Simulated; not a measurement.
# Fe3Pb (model structure): optical spectrum from first principles

Aim: the dielectric function of Fe3Pb (model structure), and the optical constants that follow from it. The structure is a model built here, which may or may not match a known phase. It was built so: All Ge replaced by Pb in the Fm-3m structure of Fe3Ge.

Main program and level: unnamed code; DFT, PBE, plane-wave PAW, default files, scalar-relativistic, independent-particle optical response without local fields.

## 1. Set-up

It takes space group Fm-3m (No. 225, cubic). Conventional cell: a = 6.012 Å, b = 6.012 Å, c = 6.012 Å, α = 90.00°, β = 90.00°, γ = 90.00°. Nearest to Pb lie 8 Fe at 2.60 Å. Nearest to Fe lie 4 Fe at 2.60 Å and 4 Pb at 2.60 Å. Nearest to Fe lie 8 Fe at 2.60 Å. All Ge replaced by Pb in the Fm-3m structure of Fe3Ge. Farther neighbours are not listed.

## 2. Relaxation

The structure was built or cut out here, so it is relaxed before any spectrum is computed.

This step: DFT, PBE, plane-wave PAW, default files, scalar-relativistic, relaxation.

input.yaml

```yaml
crystal:
  lattice:
    - [0.0, 3.00598989, 3.00598989]
    - [3.00598989, 0.0, 3.00598989]
    - [3.00598989, 3.00598989, 0.0]
  atoms:
    - { symbol: Pb, position: [0.0, 0.0, 0.0] }
    - { symbol: Fe, position: [0.75, 0.75, 0.75], spin: 3.0 }
    - { symbol: Fe, position: [0.25, 0.25, 0.25], spin: 3.0 }
    - { symbol: Fe, position: [0.5, 0.5, 0.5], spin: 3.0 }
magnetization:
  spin_polarized: true
kpoints:
  mp_grid: { grid: [7, 7, 7] }
scf:
  occupations: { method: fermi_dirac, width: 0.05 }
hamiltonian:
  xc: pbe
  pseudopotentials: { kind: paw }
output:
  forces: true
  stress: true
relax:
  f_tol: 0.02
  max_steps: 50
  cell: {}
```

Run with:

```sh
$ dft run input.yaml --threads 2 --pin off --max-ram 5120MiB --backend cpu --events-out ev --progress --plain --runs-dir out
```

Numbers of over 12 decimals in the logs are rounded to 6 here.

What it wrote:

```text
Engine: dft, x86_64-unknown-linux-gnu
Pseudopotentials: kind: paw
Pseudopotential: Pb, paw, valence charge 14, recommended cutoff 420 eV (normal), Pb.paw
Pseudopotential: Fe, paw, valence charge 16, recommended cutoff 420 eV (normal), Fe.paw
Functional definition: PBE
  parameter kappa = 0.804
  parameter beta = 0.066725
  exchange = pbe_x(kappa = kappa, mu = beta*pi^2/3)
  correlation = pbe_c(beta = beta)
Crystal: 4 atoms, lattice volume = 54.324 Å³
Basis set: ecut = 420 eV, 1067 PW (Γ), exchange–correlation on 60×60×60 points (8 copies of the dense FFT grid, shifted against one another)
Bands: 43, of which v1, the nominal top of the filled ones, is band 31 counted from 1 (30 counted from 0)
Symmetry: 48 space group operations
Space group: Fm-3m (ITA 225), of the structure as read, at distance tolerance 3.8e-5 Å
Magnetic group: BNS 225.116 (UNI 1618), of the structure as read, at distance tolerance 3.8e-5 Å
k-points: 20 of 343
Non-local potential: Pb, projectors of the file, l = 0: 2, l = 1: 2, l = 2: 2, l = 3: 2
Non-local potential: Fe, projectors of the file, l = 0: 3, l = 1: 2, l = 2: 3, l = 3: 1
PAW form: soft (Blöchl's): semilocal exchange-correlation on the pseudo side does not see the compensation charge
PAW one-centre angular grid: Pb, 590 points (default); XC on 64 Gauss nodes
PAW one-centre angular grid: Fe, 590 points (default); XC on 64 Gauss nodes
Initial density: superposition of atomic densities (chi_scale 0.1, normalization cell, long waves kept (reshape's long-wave potential 0.00 eV rms))
Starting moments: Σ|m| = 9 μB on 3 of 4 sites
Initial wavefunctions: pseudopotential atomic-orbital guess
Functional: x = pbe(κ = 0.804, μ = 0.219515), c = pbe(β = 0.066725)
SCF iter   1: F=—  HF=-25343.142217 eV  |F-HF|=—  |Δ(HF+E_count)|=         —  Δρ=3.56e-2 (↑2.73e-2 ↓3.56e-2)  dr2=2.87e0  dr2_m=1.62e-1  M=7.818 μB ∫|m|=8.142 μB  β_m=0.30  ethr=3.10e-3  ⟨swp⟩=7.0  Hψ=6861  notcnv=0  defer=4
Mixer restart at iter 1: flushing history
preconditioner: auto → Kerker (q_TF=auto, 2.789 Å⁻¹)  [metal: Δε(μ)=0.073 eV  Ē_g=11.299 eV  σ=0.050 eV  W_gap=0.34  n_scr=14 (ndim 8)  ℏωp=31.1 eV  f_vac=0.000  D(μ)=3.36/eV (n_scr^D=26)]
spin=Collinear: Kerker preconditioning applied to the charge; magnetization (m = ρ↑ − ρ↓) channel mixes plain (no charge-response kernel on spin).
SCF iter   2: F=—  HF=-25344.350237 eV  |F-HF|=—  |Δ(HF+E_count)|=    1.21e0  Δρ=2.83e-2 (↑1.98e-2 ↓2.83e-2)  dr2=1.85e0  dr2_m=8.85e-2  M=7.751 μB ∫|m|=8.081 μB  β_m=0.65  ethr=3.10e-3  ⟨swp⟩=3.0  Hψ=2474  notcnv=0  defer=150
SCF iter   3: F=—  HF=-25345.976978 eV  |F-HF|=—  |Δ(HF+E_count)|=    1.63e0  Δρ=2.04e-2 (↑1.49e-2 ↓2.04e-2)  dr2=2.33e-1  dr2_m=1.27e-1  M=7.032 μB ∫|m|=7.600 μB  β_m=0.82  ethr=2.99e-3  ⟨swp⟩=3.0  Hψ=3078  notcnv=0  defer=150
SCF iter   4: F=—  HF=-25346.050693 eV  |F-HF|=—  |Δ(HF+E_count)|=         —  Δρ=2.34e-2 (↑2.34e-2 ↓2.07e-2)  dr2=1.01e-1  dr2_m=2.12e-1  M=6.496 μB ∫|m|=7.048 μB  β_m=0.82  ethr=3.75e-4  ⟨swp⟩=3.3  Hψ=3068  notcnv=0  defer=123
Mixer restart at iter 4: flushing history
SCF iter   5: F=—  HF=-25346.061347 eV  |F-HF|=—  |Δ(HF+E_count)|=   1.07e-2  Δρ=1.04e-2 (↑1.04e-2 ↓6.40e-3)  dr2=4.26e-2  dr2_m=1.95e-2  M=6.503 μB ∫|m|=7.031 μB  β_m=0.87  ethr=1.62e-4  ⟨swp⟩=3.0  Hψ=3630  notcnv=0  defer=123
SCF iter   6: F=—  HF=-25346.064288 eV  |F-HF|=—  |Δ(HF+E_count)|=   2.94e-3  Δρ=1.07e-2 (↑1.07e-2 ↓8.36e-3)  dr2=1.21e-1  dr2_m=7.41e-3  M=6.448 μB ∫|m|=6.957 μB  β_m=0.70  ethr=6.86e-5  ⟨swp⟩=3.3  Hψ=3865  notcnv=0  defer=121
SCF iter   7: F=—  HF=-25346.039007 eV  |F-HF|=—  |Δ(HF+E_count)|=   2.53e-2  Δρ=1.29e-3 (↑1.29e-3 ↓9.61e-4)  dr2=1.35e-3  dr2_m=4.71e-5  M=6.466 μB ∫|m|=6.974 μB  β_m=0.77  ethr=6.86e-5  ⟨swp⟩=2.8  Hψ=3557  notcnv=0  defer=121
SCF iter   8: F=—  HF=-25346.039399 eV  |F-HF|=—  |Δ(HF+E_count)|=   3.91e-4  Δρ=9.43e-4 (↑9.43e-4 ↓5.59e-4)  dr2=3.77e-4  dr2_m=1.24e-4  M=6.472 μB ∫|m|=6.979 μB  β_m=0.70  ethr=2.18e-6  ⟨swp⟩=2.0  Hψ=3220  notcnv=0  defer=120
SCF iter   9: F=—  HF=-25346.039316 eV  |F-HF|=—  |Δ(HF+E_count)|=   8.30e-5  Δρ=5.45e-4 (↑2.02e-4 ↓5.45e-4)  dr2=2.20e-4  dr2_m=1.84e-5  M=6.472 μB ∫|m|=6.979 μB  β_m=0.85  ethr=6.08e-7  ⟨swp⟩=2.0  Hψ=2827  notcnv=0  defer=120
SCF iter  10: F=—  HF=-25346.039365 eV  |F-HF|=—  |Δ(HF+E_count)|=   4.94e-5  Δρ=1.26e-4 (↑1.26e-4 ↓1.19e-4)  dr2=1.32e-5  dr2_m=3.17e-6  M=6.473 μB ∫|m|=6.979 μB  β_m=0.93  ethr=3.55e-7  ⟨swp⟩=2.0  Hψ=2470  notcnv=0  defer=120
SCF iter  11: F=—  HF=-25346.039367 eV  |F-HF|=—  |Δ(HF+E_count)|=   1.56e-6  Δρ=1.57e-5 (↑1.40e-5 ↓1.57e-5)  dr2=2.91e-7  dr2_m=5.53e-9  M=6.473 μB ∫|m|=6.979 μB  β_m=0.96  ethr=2.13e-8  ⟨swp⟩=2.0  Hψ=2168  notcnv=0  defer=120
SCF iter  12: F=—  HF=-25346.039367 eV  |F-HF|=—  |Δ(HF+E_count)|=   6.67e-8  Δρ=6.70e-6 (↑6.70e-6 ↓4.74e-6)  dr2=5.85e-8  dr2_m=7.14e-10  M=6.473 μB ∫|m|=6.979 μB  β_m=0.98  ethr=4.69e-10  ⟨swp⟩=2.5  Hψ=2836  notcnv=0  defer=120
SCF iter  13: F=-25346.039367 eV  HF=-25346.039367 eV  |F-HF|=5.37e-8  |Δ(HF+E_count)|=   4.83e-9  Δρ=7.64e-6 (↑2.30e-6 ↓7.64e-6)  dr2=5.84e-8  dr2_m=3.69e-9  M=6.473 μB ∫|m|=6.979 μB  ethr=9.44e-11  ⟨swp⟩=2.9  Hψ=5338  notcnv=0
SCF 1 converged in 13 iterations: F = -25346.039367 eV  dr2 = 5.84e-8
  greatest PAW one-centre occupation: 1.003 electrons in one spin orbital (limit 2), on the Fe atom at site 2 (counted from 0), in its partial waves of l = 1
relax step   1: F+E_penalty+E_count = -25346.03936686 eV  Δ(F+E_penalty+E_count) = +0.000e0 eV  max|allowed force component| = 3.469e-18 eV/Å  Δτ_max = 0.0000 Å  P = +9.471 GPa  Ω = 54.324 Å³  (13 SCF iters, dr2 threshold 1.00e-7 eV, accepted)
Crystal: 4 atoms, lattice volume = 57.708 Å³
Basis set: ecut = 420 eV, 1139 PW (Γ), exchange–correlation on 60×60×60 points (8 copies of the dense FFT grid, shifted against one another)
Initial density: handed on by an earlier stage of this run
Starting moments: Σ|m| = 9 μB on 3 of 4 sites; this step starts from the density that it was given
Initial wavefunctions: those handed on with the density
iter 1 solved again at ethr=4.42e-5 eV; its pass at ethr=3.10e-3 eV (dr2=2.74e-2 eV) is discarded
SCF iter   1: F=—  HF=-25346.132235 eV  |F-HF|=—  |Δ(HF+E_count)|=         —  Δρ=1.22e-2 (↑1.22e-2 ↓6.50e-3)  dr2=3.19e-2  dr2_m=4.08e-2  M=6.655 μB ∫|m|=7.244 μB  β_m=0.30  ethr=4.42e-5  ⟨swp⟩=2.4  Hψ=8992  notcnv=0
preconditioner: auto → Kerker (q_TF=auto, 2.761 Å⁻¹)  [metal: Δε(μ)=0.026 eV  Ē_g=11.648 eV  σ=0.050 eV  W_gap=0.13  n_scr=14 (ndim 8)  ℏωp=30.1 eV  f_vac=0.000  D(μ)=3.29/eV (n_scr^D=26)]
[...]
SCF iter   7: F=—  HF=-25346.130604 eV  |F-HF|=—  |Δ(HF+E_count)|=   3.54e-5  Δρ=8.16e-5 (↑8.16e-5 ↓7.09e-5)  dr2=9.66e-6  dr2_m=6.94e-7  M=6.720 μB ∫|m|=7.305 μB  β_m=0.93  ethr=2.39e-7  ⟨swp⟩=2.1  Hψ=2319  notcnv=0
SCF iter   8: F=—  HF=-25346.130603 eV  |F-HF|=—  |Δ(HF+E_count)|=   1.04e-6  Δρ=2.49e-5 (↑1.04e-5 ↓2.49e-5)  dr2=7.13e-7  dr2_m=6.12e-8  M=6.720 μB ∫|m|=7.305 μB  β_m=0.96  ethr=1.56e-8  ⟨swp⟩=2.0  Hψ=2154  notcnv=0
SCF iter   9: F=—  HF=-25346.130603 eV  |F-HF|=—  |Δ(HF+E_count)|=   5.27e-8  Δρ=7.73e-6 (↑3.94e-6 ↓7.73e-6)  dr2=4.86e-8  dr2_m=3.57e-9  M=6.720 μB ∫|m|=7.305 μB  β_m=0.98  ethr=1.15e-9  ⟨swp⟩=2.0  Hψ=2258  notcnv=0
SCF iter  10: F=—  HF=-25346.130603 eV  |F-HF|=—  |Δ(HF+E_count)|=   3.81e-8  Δρ=2.18e-5 (↑5.92e-6 ↓2.18e-5)  dr2=4.80e-7  dr2_m=3.51e-8  M=6.720 μB ∫|m|=7.305 μB  β_m=0.99  ethr=7.83e-11  ⟨swp⟩=2.1  Hψ=2173  notcnv=0
SCF iter  11: F=-25346.130603 eV  HF=-25346.130603 eV  |F-HF|=1.15e-8  |Δ(HF+E_count)|=   2.54e-8  Δρ=3.58e-6 (↑1.68e-6 ↓3.58e-6)  dr2=1.28e-8  dr2_m=1.09e-9  M=6.720 μB ∫|m|=7.305 μB  ethr=7.83e-11  ⟨swp⟩=2.0  Hψ=5020  notcnv=0
SCF 2 converged in 11 iterations: F = -25346.130603 eV  dr2 = 1.28e-8
  greatest PAW one-centre occupation: 1.002 electrons in one spin orbital (limit 2), on the Fe atom at site 2 (counted from 0), in its partial waves of l = 1
relax step   2: F+E_penalty+E_count = -25346.13060333 eV  Δ(F+E_penalty+E_count) = -9.124e-2 eV  max|allowed force component| = 3.441e-17 eV/Å  Δτ_max = 0.0000 Å  P = -0.037 GPa  Ω = 57.708 Å³  energy of the carried Pulay correction = -1.389e-3 eV  (11 SCF iters, dr2 threshold 4.00e-7 eV, accepted)
Initial wavefunctions: pseudopotential atomic-orbital guess (no wavefunctions were taken with the density)
iter 1 solved again at ethr=9.92e-8 eV; its pass at ethr=3.10e-3 eV (dr2=6.15e-5 eV) is discarded
SCF iter   1: F=—  HF=-25346.128888 eV  |F-HF|=—  |Δ(HF+E_count)|=         —  Δρ=8.61e-4 (↑8.61e-4 ↓5.62e-4)  dr2=3.12e-5  dr2_m=1.87e-5  M=6.721 μB ∫|m|=7.306 μB  β_m=0.65  ethr=9.92e-8  ⟨swp⟩=3.9  Hψ=12319  notcnv=0
preconditioner: auto → Kerker (q_TF=auto, 2.258 Å⁻¹)  [metal: Δε(μ)=0.030 eV  Ē_g=11.602 eV  σ=0.050 eV  W_gap=0.15  n_scr=14 (ndim 8)  ℏωp=30.1 eV  f_vac=0.000  D(μ)=3.59/eV (n_scr^D=26)]
spin=Collinear: Kerker preconditioning applied to the charge; magnetization (m = ρ↑ − ρ↓) channel mixes plain (no charge-response kernel on spin).
SCF iter   2: F=—  HF=-25346.131793 eV  |F-HF|=—  |Δ(HF+E_count)|=   2.91e-3  Δρ=3.07e-4 (↑3.07e-4 ↓2.00e-4)  dr2=3.12e-6  dr2_m=2.48e-6  M=6.721 μB ∫|m|=7.306 μB  β_m=0.63  ethr=5.04e-8  ⟨swp⟩=1.1  Hψ=1725  notcnv=0
SCF iter   3: F=—  HF=-25346.132211 eV  |F-HF|=—  |Δ(HF+E_count)|=   4.18e-4  Δρ=3.34e-5 (↑3.34e-5 ↓1.85e-5)  dr2=1.11e-7  dr2_m=1.12e-7  M=6.721 μB ∫|m|=7.306 μB  β_m=0.57  ethr=5.03e-9  ⟨swp⟩=2.0  Hψ=2476  notcnv=0
SCF iter   4: F=—  HF=-25346.132214 eV  |F-HF|=—  |Δ(HF+E_count)|=   2.45e-6  Δρ=1.57e-5 (↑8.96e-6 ↓1.57e-5)  dr2=1.79e-7  dr2_m=1.92e-8  M=6.721 μB ∫|m|=7.306 μB  β_m=0.79  ethr=1.80e-10  ⟨swp⟩=2.0  Hψ=2986  notcnv=0
SCF iter   5: F=—  HF=-25346.132215 eV  |F-HF|=—  |Δ(HF+E_count)|=   8.22e-7  Δρ=1.28e-5 (↑3.77e-6 ↓1.28e-5)  dr2=8.68e-8  dr2_m=3.02e-8  M=6.721 μB ∫|m|=7.305 μB  β_m=0.89  ethr=1.80e-10  ⟨swp⟩=2.0  Hψ=2257  notcnv=0
SCF iter   6: F=—  HF=-25346.132215 eV  |F-HF|=—  |Δ(HF+E_count)|=   2.24e-7  Δρ=8.26e-6 (↑8.26e-6 ↓2.68e-6)  dr2=3.28e-8  dr2_m=6.11e-9  M=6.720 μB ∫|m|=7.305 μB  β_m=0.95  ethr=1.40e-10  ⟨swp⟩=2.1  Hψ=2975  notcnv=0
SCF iter   7: F=—  HF=-25346.132215 eV  |F-HF|=—  |Δ(HF+E_count)|=   1.39e-8  Δρ=1.88e-6 (↑1.88e-6 ↓1.69e-6)  dr2=4.14e-9  dr2_m=4.82e-10  M=6.720 μB ∫|m|=7.305 μB  β_m=0.73  ethr=5.28e-11  ⟨swp⟩=2.0  Hψ=2733  notcnv=0
SCF iter   8: F=—  HF=-25346.132215 eV  |F-HF|=—  |Δ(HF+E_count)|=  5.60e-10  Δρ=1.09e-6 (↑2.73e-7 ↓1.09e-6)  dr2=1.12e-9  dr2_m=1.10e-10  M=6.720 μB ∫|m|=7.305 μB  β_m=0.86  ethr=6.68e-12  ⟨swp⟩=2.0  Hψ=2671  notcnv=0
SCF iter   9: F=—  HF=-25346.132202 eV  |F-HF|=—  |Δ(HF+E_count)|=   1.28e-5  Δρ=5.06e-7 (↑5.06e-7 ↓4.46e-7)  dr2=7.65e-11  dr2_m=6.30e-11  M=6.720 μB ∫|m|=7.305 μB  β_m=0.93  ethr=1.80e-12  ⟨swp⟩=2.3  Hψ=2984  notcnv=0
SCF iter  10: F=—  HF=-25346.132202 eV  |F-HF|=—  |Δ(HF+E_count)|=  2.15e-10  Δρ=1.85e-7 (↑1.52e-7 ↓1.85e-7)  dr2=7.49e-12  dr2_m=9.92e-12  M=6.720 μB ∫|m|=7.305 μB  β_m=0.97  ethr=1.00e-12  ⟨swp⟩=2.1  Hψ=2022  notcnv=0
SCF iter  11: F=—  HF=-25346.132202 eV  |F-HF|=—  |Δ(HF+E_count)|=  2.91e-11  Δρ=6.01e-8 (↑6.01e-8 ↓3.13e-8)  dr2=9.67e-13  dr2_m=6.97e-13  M=6.720 μB ∫|m|=7.305 μB  β_m=0.98  ethr=1.00e-12  ⟨swp⟩=1.0  Hψ=1720  notcnv=0
SCF iter  12: F=-25346.132202 eV  HF=-25346.132202 eV  |F-HF|=1.82e-11  |Δ(HF+E_count)|=  3.64e-12  Δρ=1.39e-7 (↑3.50e-8 ↓1.39e-7)  dr2=2.02e-11  dr2_m=1.51e-12  M=6.720 μB ∫|m|=7.305 μB  ethr=1.00e-12  ⟨swp⟩=2.8  Hψ=5045  notcnv=0
SCF 3 converged in 12 iterations: F = -25346.132202 eV  dr2 = 2.02e-11
relax step   3: F+E_penalty+E_count = -25346.13220194 eV  Δ(F+E_penalty+E_count) = -1.599e-3 eV  max|allowed force component| = 2.891e-17 eV/Å  Δτ_max = 0.0000 Å  P = +0.000 GPa  Ω = 57.708 Å³  stress off target by 2.01e-4 GPa  SCF on the basis re-selected at this cell (its energy is not comparable with the rows above)  (12 SCF iters)
basis re-selected at this cell: Δ(F+E_penalty+E_count) = -1.599e-3 eV, ΔP = +0.038 GPa vs the last step (what re-selecting the basis moved, of the pressure what is left beyond the Pulay correction that the steps carried, after the strain that the cell walked since its last selection, with what the two solves' SCF thresholds leave and, on support functions, any second-order correction that the steps lacked; it is no m [...]
SCF converged after 12 iterations
Magnetization: 6.7203 μB (34.3601 up, 27.6399 down)
Absolute magnetization: 7.3083 μB (∫|ρ↑−ρ↓|, with the PAW one-centre terms)
Spin contamination: 0.1499 ħ² per cell (⟨S²⟩ above its minimum at these occupations)
Per-site moments (μB) at R_I (Å): [(-0.042888, 1.095695), (2.155127, 1.095695), (2.155127, 1.095695), (2.656492, 1.095695)]
Free energy (F): -25346.132202 eV
Harris-Foulkes:  -25346.132202 eV  (|F-HF|=1.82e-11)
Internal energy: -25346.102539 eV  (E = F + TS)
E sigma→0 (E₀):  -25346.117371 eV
Entropy (-TS):   -0.029663 eV (-7.416 meV/atom)
Fermi energy:    17.242419 eV
--- Per-component energies (eV) ---
  E_band       = -652.661580
  E_kinetic    = 1344.816694
  E_local      = -7616.687432  (includes V_loc(G=0)·N_el)
  E_nonlocal   = 1018.429501
  E_hartree    = 3220.053682
  E_xc         = -570.729196
  E_vxc        = -583.616516  (∫ρ·V_xc dr)
  E_paw        = -14519.439647  (= ΣΔE_a)
  E_vpaw       = -1255.713555  (= ΣTr[D̂ρ^β])
  E_aug_tail   = 0.002328  (compensation charges beyond the density's cutoff)
  E_ewald      = -8222.548468
  E_smearing   = -0.029663  (= −TS)
  E_closure    = -0.000000  (closes the sum)
  Σ components = -25346.132202   (vs F -25346.132202, Δ=0.00e0)
--- Forces (eV/Å), atoms counted from 1 ---
  atom   1  Pb    -0.00000000     0.00000000    -0.00000000
  atom   2  Fe    -0.00000000    -0.00000000    -0.00000000
  atom   3  Fe     0.00000000     0.00000000     0.00000000
  atom   4  Fe     0.00000000    -0.00000000     0.00000000
  max |Σ_I F_I| component: 2.31e-18 eV/Å
--- Stress (GPa, compression-positive) ---
        0.000201       0.000000       0.000000
        0.000000       0.000201       0.000000
        0.000000       0.000000       0.000201
  P = ⅓ Tr σ = 0.0002 GPa (0.002 kbar)
--- Relaxed structure (2 steps of the walk, 2 accepted, 1 SCFs on fresh bases) ---
  F+E_penalty+E_count = -25346.13220194 eV   max|allowed force component| = 2.891e-17 eV/Å   (the final SCF, on the basis selected at the relaxed cell)
  cell:  # Å, volume = 57.7078 Å³
    - [0, 3.067149, 3.067149]
    - [3.067149, 0, 3.067149]
    - [3.067149, 3.067149, 0]
  atoms:
    - { symbol: Pb, position: [0, 0, 0] }
    - { symbol: Fe, position: [0.75, 0.75, 0.75] }
    - { symbol: Fe, position: [0.25, 0.25, 0.25] }
    - { symbol: Fe, position: [0.5, 0.5, 0.5] }
```

It took 7.2 s on 2 threads of Intel Xeon 6975P-C (Granite Rapids), shared host; peak memory 0.47 GiB; 13 s of CPU time.

Step by step:

| step | energy less that of the first step (eV) | largest force component (eV/Å) | pressure (GPa) | volume (Å³) |
| --- | --- | --- | --- | --- |
| 1 | 0.0000 | 0.0000 | 9.47 | 54.32 |
| 2 | -0.0912 | 0.0000 | -0.04 | 57.71 |
| 3* | -0.0928 | 0.0000 | 0.00 | 57.71 |

Relaxation steps marked * repeat the geometry before them on a plane-wave basis chosen anew for their cell, so energy and pressure can jump there.

The run keeps the 48 symmetry operations that it works with, so distortions that break them were not tested.

| conventional cell, symmetrised | before | after | change |
| --- | --- | --- | --- |
| a (Å) | 6.012 | 6.134 | +2.0 % |
| b (Å) | 6.012 | 6.134 | +2.0 % |
| c (Å) | 6.012 | 6.134 | +2.0 % |
| volume (Å³/atom) | 13.58 | 14.43 | +6.2 % |

Final coordinates:

```cif
data_structure
_symmetry_space_group_name_H-M 'P 1'
_symmetry_Int_Tables_number 1
_cell_length_a 4.3376
_cell_length_b 4.3376
_cell_length_c 4.3376
_cell_angle_alpha 60.000
_cell_angle_beta 60.000
_cell_angle_gamma 60.000
_cell_volume 57.71
loop_
_atom_site_label
_atom_site_type_symbol
_atom_site_fract_x
_atom_site_fract_y
_atom_site_fract_z
_atom_site_occupancy
Pb1 Pb 0.00000 0.00000 0.00000 1
Fe2 Fe 0.75000 0.75000 0.75000 1
Fe3 Fe 0.25000 0.25000 0.25000 1
Fe4 Fe 0.50000 0.50000 0.50000 1
```

The relaxation ends with a pressure of 0.00 GPa.

[end of part 1 of 2]

[Logs are printed without paths, hosts, clocks, repeated set-up lines and the standing remarks that a program may print on its own settings, such as how far it seeks lower states.]

[Hosts, paths, dates, database ids (printed as entryN), source tags and the programs' standing remarks are cut or masked in the printed files.]
